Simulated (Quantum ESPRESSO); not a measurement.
# C (Diamond): zone-centre phonons, part 2 of 4

Aim: the zone-centre modes of C (Diamond).

Quantum ESPRESSO 7.5; DFT PBE, scalar-relativistic, plane waves, PseudoDojo norm-conserving pseudopotentials.

So far. Step 2 (A probe with smearing): A gap of 4.2 eV opens on this mesh, so the crystal is taken as an insulator; the start stands at 2.1 GPa. Step 4 (Ground state): The cell stands at -0.001 GPa, close enough for phonons.

### 5. Linear response at Γ

At q = 0 one unit cell holds all displacements; symmetry groups them into irreducible representations that are solved one by one. The response to a field gives ε∞ and the Born charges, which polar modes need.

File ph.in:

```
phonons
&INPUTPH
  prefix = 'x'
  outdir = './tmp'
  fildyn = 'g.dyn'
  tr2_ph = 1.0d-18
  epsil  = .true.
/
0.000000000000 0.000000000000 0.000000000000
```

Command:

```sh
$ OMP_NUM_THREADS=1 mpirun -n 4 ph.x -nk 4 -in ph.in > ph.out
```

Output:

```text
[banners, grids, parts of the stress and lines that vanish by symmetry left out]
[banner, memory and clock lines left out]
Program PHONON v.7.5

     ./tmp/x.save/

     IMPORTANT: XC functional enforced from input :
     Exchange-correlation= PBE
                           (   1   4   3   4   0   0   0)
     Any further DFT definition will be discarded
     Please, verify this is what you really want

     G-vector sticks info

     Reading collected, re-writing distributed wavefunctions in ./tmp/

     Number and degeneracy of irreps per q-point
       N         xq(1)         xq(2)         xq(3)   N irreps
       1   0.000000000   0.000000000   0.000000000       2
        3   3

     Calculation of q =    0.0000000   0.0000000   0.0000000

     phonons

     bravais-lattice index     =            2
     lattice parameter (alat)  =       6.7507  a.u.
     unit-cell volume          =      76.9101 (a.u.)^3
     number of atoms/cell      =            2
     number of atomic types    =            1
     kinetic-energy cut-off    =      90.0000  Ry
     charge density cut-off    =     360.0000  Ry
     convergence threshold     =      1.0E-18
     beta                      =       0.7000
     number of iterations used =            4
     Exchange-correlation= PBE
                           (   1   4   3   4   0   0   0)

     celldm(1)=    6.75068  celldm(2)=    0.00000  celldm(3)=    0.00000
     celldm(4)=    0.00000  celldm(5)=    0.00000  celldm(6)=    0.00000

     crystal axes: (cart. coord. in units of alat)
               a(1) = ( -0.5000  0.0000  0.5000 )
               a(2) = (  0.0000  0.5000  0.5000 )
               a(3) = ( -0.5000  0.5000  0.0000 )

     reciprocal axes: (cart. coord. in units 2 pi/alat)
               b(1) = ( -1.0000 -1.0000  1.0000 )
               b(2) = (  1.0000  1.0000  1.0000 )
               b(3) = ( -1.0000  1.0000 -1.0000 )

     Atoms inside the unit cell:

     Cartesian axes

     site n.  atom      mass           positions (alat units)
        1  C      12.0110   tau(    1) = (   -0.50000    0.50000    0.50000  )
        2  C      12.0110   tau(    2) = (   -0.25000    0.25000    0.25000  )

     Computing dynamical matrix for
                    q = (   0.0000000   0.0000000   0.0000000 )

     49 Sym.Ops. (with q -> -q+G )

     G cutoff =  415.5645  (   8801 G-vectors)     FFT grid: ( 32, 32, 32)
     number of k points=    72
                       cart. coord. in units 2pi/alat
        k(    1) = (   0.0000000   0.0000000   0.0000000), wk =   0.0011574
        k(    2) = (  -0.0833333   0.0833333  -0.0833333), wk =   0.0092593
        k(    3) = (  -0.1666667   0.1666667  -0.1666667), wk =   0.0092593
        [... further k-points left out ...]

     PseudoPot. # 1 for C  read from file:
     ./pseudo/C.upf
     Pseudo is Norm-conserving + core correction, Zval =  4.0
     Using radial grid of 1248 points,  4 beta functions with:
                l(1) =   0
                l(2) =   0
                l(3) =   1
                l(4) =   1

     Mode symmetry, O_h (m-3m)  point group:

     Electric field:
     Dielectric constant
     Born effective charges as d Force / d E

     Atomic displacements:
     There are    2 irreducible representations

     Representation     1      3 modes -  To be done

     Representation     2      3 modes -  To be done

     Alpha used in Ewald sum =   2.8000

     Electric Fields Calculation

      iter #   1   av.it.:   5.8
      thresh= 1.000E-02 alpha_mix =  0.700 |ddv_scf|^2 =  1.037E-08

      iter #   2   av.it.:  10.6
      thresh= 1.018E-05 alpha_mix =  0.700 |ddv_scf|^2 =  3.060E-10

      iter #   3   av.it.:  10.4
      thresh= 1.749E-06 alpha_mix =  0.700 |ddv_scf|^2 =  2.327E-11

      iter #   4   av.it.:  10.5
      thresh= 4.823E-07 alpha_mix =  0.700 |ddv_scf|^2 =  1.358E-13

      iter #   5   av.it.:  10.8
      thresh= 3.685E-08 alpha_mix =  0.700 |ddv_scf|^2 =  5.985E-17

      iter #   6   av.it.:   9.8
      thresh= 7.736E-10 alpha_mix =  0.700 |ddv_scf|^2 =  3.696E-18

      iter #   7   av.it.:  10.0
      thresh= 1.923E-10 alpha_mix =  0.700 |ddv_scf|^2 =  2.691E-21

     End of electric fields calculation

          Dielectric constant in cartesian axis

          (       5.776604770      -0.000000000      -0.000000000 )
          (      -0.000000000       5.776604770       0.000000000 )
          (      -0.000000000       0.000000000       5.776604770 )

          Effective charges (d Force / dE) in cartesian axis without acoustic sum rule applied (asr)

           atom    1  C     Mean Z*:       -0.00020
      Ex  (       -0.00020        0.00000        0.00000 )
      Ey  (        0.00000       -0.00020       -0.00000 )
      Ez  (        0.00000        0.00000       -0.00020 )
           atom    2  C     Mean Z*:       -0.00020
      Ex  (       -0.00020        0.00000        0.00000 )
      Ey  (        0.00000       -0.00020       -0.00000 )
      Ez  (        0.00000       -0.00000       -0.00020 )

          Effective charges Sum: Mean:       -0.00039
             -0.00039        0.00000        0.00000
              0.00000       -0.00039       -0.00000
              0.00000       -0.00000       -0.00039

          Effective charges (d Force / dE) in cartesian axis with asr applied:
           atom    1  C     Mean Z*:       -0.00000
      E*x (        0.00000        0.00000       -0.00000 )
      E*y (        0.00000       -0.00000        0.00000 )
      E*z (       -0.00000        0.00000        0.00000 )
           atom    2  C     Mean Z*:        0.00000
      E*x (        0.00000       -0.00000        0.00000 )
      E*y (       -0.00000        0.00000       -0.00000 )
      E*z (        0.00000       -0.00000        0.00000 )

     Representation #   1 modes #   1   2   3

     Self-consistent Calculation

      iter #   1   av.it.:   6.9
      thresh= 1.000E-02 alpha_mix =  0.700 |ddv_scf|^2 =  1.833E-07

      iter #   2   av.it.:  10.8
      thresh= 4.282E-05 alpha_mix =  0.700 |ddv_scf|^2 =  1.997E-09

      iter #   3   av.it.:  10.6
      thresh= 4.469E-06 alpha_mix =  0.700 |ddv_scf|^2 =  7.791E-11

      iter #   4   av.it.:  11.1
      thresh= 8.827E-07 alpha_mix =  0.700 |ddv_scf|^2 =  1.953E-13

      iter #   5   av.it.:  10.8
      thresh= 4.419E-08 alpha_mix =  0.700 |ddv_scf|^2 =  6.138E-16

      iter #   6   av.it.:  10.1
      thresh= 2.478E-09 alpha_mix =  0.700 |ddv_scf|^2 =  1.550E-17

      iter #   7   av.it.:  10.6
      thresh= 3.937E-10 alpha_mix =  0.700 |ddv_scf|^2 =  5.699E-20

     End of self-consistent calculation

     Convergence has been achieved

     Representation #   2 modes #   4   5   6

     Self-consistent Calculation

      iter #   1   av.it.:   7.2
      thresh= 1.000E-02 alpha_mix =  0.700 |ddv_scf|^2 =  1.128E-07

      iter #   2   av.it.:  11.0
      thresh= 3.358E-05 alpha_mix =  0.700 |ddv_scf|^2 =  1.535E-09

      iter #   3   av.it.:  11.1
      thresh= 3.918E-06 alpha_mix =  0.700 |ddv_scf|^2 =  8.652E-11

      iter #   4   av.it.:  11.3
      thresh= 9.302E-07 alpha_mix =  0.700 |ddv_scf|^2 =  2.559E-13

      iter #   5   av.it.:  10.8
      thresh= 5.059E-08 alpha_mix =  0.700 |ddv_scf|^2 =  1.806E-16

      iter #   6   av.it.:   9.8
      thresh= 1.344E-09 alpha_mix =  0.700 |ddv_scf|^2 =  1.189E-17

      iter #   7   av.it.:  10.5
      thresh= 3.448E-10 alpha_mix =  0.700 |ddv_scf|^2 =  1.611E-20

     End of self-consistent calculation

     Convergence has been achieved

     Number of q in the star =    1
     List of q in the star:
          1   0.000000000   0.000000000   0.000000000

          Dielectric constant in cartesian axis

          (       5.776604770      -0.000000000      -0.000000000 )
          (      -0.000000000       5.776604770       0.000000000 )
          (      -0.000000000       0.000000000       5.776604770 )

          Effective charges (d Force / dE) in cartesian axis without acoustic sum rule applied (asr)

           atom    1  C     Mean Z*:       -0.00020
      Ex  (       -0.00020        0.00000        0.00000 )
      Ey  (        0.00000       -0.00020       -0.00000 )
      Ez  (        0.00000        0.00000       -0.00020 )
           atom    2  C     Mean Z*:       -0.00020
      Ex  (       -0.00020        0.00000        0.00000 )
      Ey  (        0.00000       -0.00020       -0.00000 )
      Ez  (        0.00000       -0.00000       -0.00020 )

          Effective charges Sum: Mean:       -0.00039
             -0.00039        0.00000        0.00000
              0.00000       -0.00039       -0.00000
              0.00000       -0.00000       -0.00039

          Effective charges (d Force / dE) in cartesian axis with asr applied:
           atom    1  C     Mean Z*:       -0.00000
      E*x (        0.00000        0.00000       -0.00000 )
      E*y (        0.00000       -0.00000        0.00000 )
      E*z (       -0.00000        0.00000        0.00000 )
           atom    2  C     Mean Z*:        0.00000
      E*x (        0.00000       -0.00000        0.00000 )
      E*y (       -0.00000        0.00000       -0.00000 )
      E*z (        0.00000       -0.00000        0.00000 )

     Diagonalizing the dynamical matrix

     q = (    0.000000000   0.000000000   0.000000000 )

 **************************************************************************
     freq (    1) =      -0.025866 [THz] =      -0.862809 [cm-1]
     freq (    2) =      -0.025866 [THz] =      -0.862809 [cm-1]
     freq (    3) =      -0.025866 [THz] =      -0.862809 [cm-1]
     freq (    4) =      38.676429 [THz] =    1290.106820 [cm-1]
     freq (    5) =      38.676429 [THz] =    1290.106820 [cm-1]
     freq (    6) =      38.676429 [THz] =    1290.106820 [cm-1]
 **************************************************************************

     Mode symmetry, O_h (m-3m)  point group:

     freq (   1-   3) =         -0.9  [cm-1]   --> T_1u G_15  G_4- I
     freq (   4-   6) =       1290.1  [cm-1]   --> T_2g G_25' G_5+ R
```

It took 21 s on 4 MPI ranks of Arm Neoverse V2, shared host; 82 s of CPU time.

This step gave:

| Property | Result |
| --- | --- |
| miss of the charge sum rule | 4.00e-4 e |
| largest acoustic frequency at the zone centre before the sum rule | -0.86 cm⁻¹ |
| highest optical zone-centre mode (no LO-TO term) | 1290 cm⁻¹ |
| lowest optical zone-centre mode | 1290 cm⁻¹ |
| mean high-frequency dielectric constant | 5.777 |

Born charge (rows field, columns displacement), before the sum rule (e), principal values of the symmetric part by kind of site:

| atom | atoms with these values | low | middle | high | mean |
| --- | --- | --- | --- | --- | --- |
| C1 | 2 | -0.0002 | -0.0002 | -0.0002 | -0.0002 |

In full for C1:

```
-0.0002  0.0000  0.0000
 0.0000 -0.0002  0.0000
 0.0000  0.0000 -0.0002
```

High-frequency dielectric tensor:

```
5.78 0.00 0.00
0.00 5.78 0.00
0.00 0.00 5.78
```

The acoustic modes at Γ come out as far as 0.9 cm⁻¹ from zero, where they should vanish, a small numerical error; the Born charges miss their sum rule by 4.0e-4 e, which is good.

### 6. Zone-centre analysis

A rigid shift of the crystal must cost nothing, but grids and finite bases break this; the acoustic sum rule is imposed before the matrix is diagonalised again.

File dynmat.in:

```
&INPUT
  fildyn = 'g.dyn'
  asr    = 'simple'
  fileig = 'dynmat.eig'
  lperm  = .true.
/
```

Command:

```sh
$ dynmat.x -in dynmat.in > dynmat.out
```

Output:

```text
[banner, memory and clock lines left out]
Program DYNMAT v.7.5

     Reading Dynamical Matrix from file g.dyn
     ...Force constants read
     ...epsilon and Z* read
     A direction for q was not specified:TO-LO splitting will be absent

     Polarizability (A^3 units)
     multiply by 0.385772 for Clausius-Mossotti correction
         4.332079   -0.000000   -0.000000
        -0.000000    4.332079    0.000000
        -0.000000    0.000000    4.332079

     IR activities are in (D/A)^2/amu units

# mode   [cm-1]    [THz]      IR
    1      0.00    0.0000    0.0000
    2      0.00    0.0000    0.0000
    3      0.00    0.0000    0.0000
    4   1290.11   38.6764    0.0000
    5   1290.11   38.6764    0.0000
    6   1290.11   38.6764    0.0000

Electronic dielectric permittivity tensor (relative, adimensional)
         5.776605   -0.000000   -0.000000
        -0.000000    5.776605    0.000000
        -0.000000    0.000000    5.776605

 ... with zone-center polar mode contributions
         5.776605    0.000000    0.000000
         0.000000    5.776605    0.000000
         0.000000    0.000000    5.776605
```

Wall time 0.46 s (1 thread).

Unit eigenvectors of the mass-weighted matrix after the sum rule; no LO-TO term. Modes at Γ:

| mode | frequency (cm⁻¹) | symmetry |
| --- | --- | --- |
| 1 | 0.0 | acoustic |
| 2 | 0.0 | acoustic |
| 3 | 0.0 | acoustic |
| 4 | 1290.1 | T2g |
| 5 | 1290.1 | T2g |
| 6 | 1290.1 | T2g |

Displacements in mode 5 (1290.1 cm⁻¹), the largest set to 1:
```
C1   0.00  0.00  1.00
C2   0.00  0.00 -1.00
```

The rule moves no optical mode by more than 0.1 cm⁻¹.

### 7. Check by a frozen phonon

The atoms are moved along one mode, by 0.015 Å at most in any Cartesian component, and the restoring forces give its frequency without the response code: a check of the response kernel of this functional.

File frozen.in:

```
&CONTROL
  calculation = 'scf'
  prefix      = 'x'
  outdir      = './tmp'
  pseudo_dir  = './pseudo'
  tprnfor     = .true.
/
&SYSTEM
  ibrav       = 2
  celldm(1)   = 6.75068488
  nat         = 2
  ntyp        = 1
  ecutwfc     = 90.0
  occupations = 'fixed'
  nbnd        = 6
/
&ELECTRONS
  conv_thr         = 1.0d-11
  mixing_beta      = 0.7
  electron_maxstep = 100
/
ATOMIC_SPECIES
 C      12.0110  C.upf
ATOMIC_POSITIONS crystal
 C      0.495801035   0.504198965   0.495801035
 C      0.254198965   0.245801035   0.254198965
K_POINTS automatic
 12 12 12 0 0 0
```

Command:

```sh
$ OMP_NUM_THREADS=1 mpirun -n 4 pw.x -nk 4 -in frozen.in > frozen.out
```

Output:

```text
[banner, memory and clock lines left out]
Program PWSCF v.7.5

     G-vector sticks info

     bravais-lattice index     =            2
     lattice parameter (alat)  =       6.7507  a.u.
     unit-cell volume          =      76.9101 (a.u.)^3
     number of atoms/cell      =            2
     number of atomic types    =            1
     number of electrons       =         8.00
     number of Kohn-Sham states=            6
     kinetic-energy cutoff     =      90.0000  Ry
     charge density cutoff     =     360.0000  Ry
     scf convergence threshold =      1.0E-11
     mixing beta               =       0.7000
     number of iterations used =            8  plain     mixing
     Exchange-correlation= PBE
                           (   1   4   3   4   0   0   0)

     celldm(1)=   6.750685  celldm(2)=   0.000000  celldm(3)=   0.000000
     celldm(4)=   0.000000  celldm(5)=   0.000000  celldm(6)=   0.000000

     crystal axes: (cart. coord. in units of alat)
               a(1) = (  -0.500000   0.000000   0.500000 )
               a(2) = (   0.000000   0.500000   0.500000 )
               a(3) = (  -0.500000   0.500000   0.000000 )

     reciprocal axes: (cart. coord. in units 2 pi/alat)
               b(1) = ( -1.000000 -1.000000  1.000000 )
               b(2) = (  1.000000  1.000000  1.000000 )
               b(3) = ( -1.000000  1.000000 -1.000000 )

     PseudoPot. # 1 for C  read from file:
     ./pseudo/C.upf
     Pseudo is Norm-conserving + core correction, Zval =  4.0
     Using radial grid of 1248 points,  4 beta functions with:
                l(1) =   0
                l(2) =   0
                l(3) =   1
                l(4) =   1

     atomic species   valence    mass     pseudopotential
     C                 4.00    12.01100     C ( 1.00)

      8 Sym. Ops., with inversion, found ( 4 have fractional translation)

   Cartesian axes

     site n.     atom                  positions (alat units)
         1        C      tau(   1) = (  -0.4958010   0.5000000   0.5000000  )
         2        C      tau(   2) = (  -0.2541990   0.2500000   0.2500000  )

     number of k points=   280

     Number of k-points >= 100: set verbosity='high' to print them.

     Dense  grid:     8801 G-vectors     FFT dimensions: (  32,  32,  32)

     Initial potential from superposition of free atoms

     starting charge       7.9999, renormalised to       8.0000
     Starting wfcs are    8 randomized atomic wfcs

     per-process dynamical memory:    18.0 Mb

     Self-consistent Calculation

     iteration #  1     ecut=    90.00 Ry     beta= 0.70
     Davidson diagonalization with overlap
     ethr =  1.00E-02,  avg # of iterations =  3.2

     total energy              =     -24.06764525 Ry
     estimated scf accuracy    <       0.10943976 Ry

     iteration #  2     ecut=    90.00 Ry     beta= 0.70
     Davidson diagonalization with overlap
     ethr =  1.37E-03,  avg # of iterations =  1.3

     total energy              =     -24.07374654 Ry
     estimated scf accuracy    <       0.00312605 Ry

     iteration #  3     ecut=    90.00 Ry     beta= 0.70
     Davidson diagonalization with overlap
     ethr =  3.91E-05,  avg # of iterations =  5.1

     total energy              =     -24.07459425 Ry
     estimated scf accuracy    <       0.00007784 Ry

     iteration #  4     ecut=    90.00 Ry     beta= 0.70
     Davidson diagonalization with overlap
     c_bands:  1 eigenvalues not converged
     c_bands:  1 eigenvalues not converged
     ethr =  9.73E-07,  avg # of iterations =  5.9

     total energy              =     -24.07462348 Ry
     estimated scf accuracy    <       0.00000688 Ry

     iteration #  5     ecut=    90.00 Ry     beta= 0.70
     Davidson diagonalization with overlap
     ethr =  8.60E-08,  avg # of iterations =  2.0

     total energy              =     -24.07462449 Ry
     estimated scf accuracy    <       0.00000002 Ry

     iteration #  6     ecut=    90.00 Ry     beta= 0.70
     Davidson diagonalization with overlap
     ethr =  2.95E-10,  avg # of iterations =  4.7

     total energy              =     -24.07462455 Ry
     estimated scf accuracy    <          8.1E-09 Ry

     iteration #  7     ecut=    90.00 Ry     beta= 0.70
     Davidson diagonalization with overlap
     ethr =  1.02E-10,  avg # of iterations =  1.4

     total energy              =     -24.07462455 Ry
     estimated scf accuracy    <          1.5E-10 Ry

     iteration #  8     ecut=    90.00 Ry     beta= 0.70
     Davidson diagonalization with overlap
     ethr =  1.85E-12,  avg # of iterations =  3.2

     End of self-consistent calculation

     Number of k-points >= 100: set verbosity='high' to print the bands.

     highest occupied, lowest unoccupied level (ev):    13.7331   17.4506

!    total energy              =     -24.07462455 Ry
     estimated scf accuracy    <          2.1E-12 Ry

     The total energy is the sum of the following terms:
     one-electron contribution =       8.19225476 Ry
     hartree contribution      =       1.93767341 Ry
     xc contribution           =      -8.67252898 Ry
     ewald contribution        =     -25.53202375 Ry

     convergence has been achieved in   8 iterations

     Forces acting on atoms (cartesian axes, Ry/au):

     atom    1 type  1   force =    -0.04280469    0.00000000   -0.00000000
     atom    2 type  1   force =     0.04280469   -0.00000000    0.00000000

     Total force =     0.060535     Total SCF correction =     0.000000

     XML data file, charge density, pseudopotentials, collected wavefunctions
```

Run time: 5.2 s. Hardware: 4 MPI ranks.

Read from the output:

```yaml
gap_on_the_k_mesh: 3.718 eV
frequency_from_the_forces: 1289 cm⁻¹
frequency_from_linear_response: 1290 cm⁻¹
```

The forces give 1288.8 cm⁻¹ against 1290.1 cm⁻¹ from linear response after the sum rule.

### 8. Ground state, volume × 0.94

Bonds stiffen under compression, so frequencies follow the volume; the atoms are not relaxed anew.

File scf.in:

```
&CONTROL
  calculation = 'scf'
  prefix      = 'x'
  outdir      = './tmp'
  pseudo_dir  = './pseudo'
  tprnfor     = .true.
  tstress     = .true.
/
&SYSTEM
  ibrav       = 2
  celldm(1)   = 6.61287713
  nat         = 2
  ntyp        = 1
  ecutwfc     = 90.0
  occupations = 'fixed'
  nbnd        = 6
/
&ELECTRONS
  conv_thr         = 1.0d-12
  mixing_beta      = 0.7
  electron_maxstep = 100
/
ATOMIC_SPECIES
 C      12.0110  C.upf
ATOMIC_POSITIONS crystal
 C      0.500000000   0.500000000   0.500000000
 C      0.250000000   0.250000000   0.250000000
K_POINTS automatic
 12 12 12 0 0 0
```

Command:

```sh
$ OMP_NUM_THREADS=1 mpirun -n 4 pw.x -nk 4 -in scf.in > scf.out
```

Output:

```text
[banners, grids, parts of the stress and lines that vanish by symmetry left out]
[banner, memory and clock lines left out]
Program PWSCF v.7.5

[...]
kinetic-energy cutoff     =      90.0000  Ry
     charge density cutoff     =     360.0000  Ry
     scf convergence threshold =      1.0E-12
[...]
Exchange-correlation= PBE
                           (   1   4   3   4   0   0   0)
[...]
48 Sym. Ops., with inversion, found (24 have fractional translation)
[...]
number of k points=    72
[...]
End of self-consistent calculation
[...]
highest occupied, lowest unoccupied level (ev):    14.4172   18.7623
!    total energy              =     -24.07135068 Ry
[...]
convergence has been achieved in   9 iterations
[...]
atom    1 type  1   force =     0.00000000   -0.00000000    0.00000000
     atom    2 type  1   force =     0.00000000    0.00000000   -0.00000000
     Total force =     0.000000     Total SCF correction =     0.000000
[...]
total   stress  (Ry/bohr**3)                   (kbar)     P=      299.89
[...]
XML data file, charge density, pseudopotentials, collected wavefunctions
```

It took 1.9 s on 4 MPI ranks.

Numbers from this step:

- volume per atom: 5.357 Å³
- pressure: 29.99 GPa
- gap on the k-mesh: 4.345 eV

(Continued in part 3 of 4.)

[Host names and launcher messages were left out of these logs when they were recorded.]

[Logs are printed without paths, hosts, clocks, repeated set-up lines and the standing remarks that a program may print on its own settings, such as how far it seeks lower states.]

[Hosts, paths, dates, database ids (printed as entryN), source tags and the programs' standing remarks are cut or masked in the printed files.]
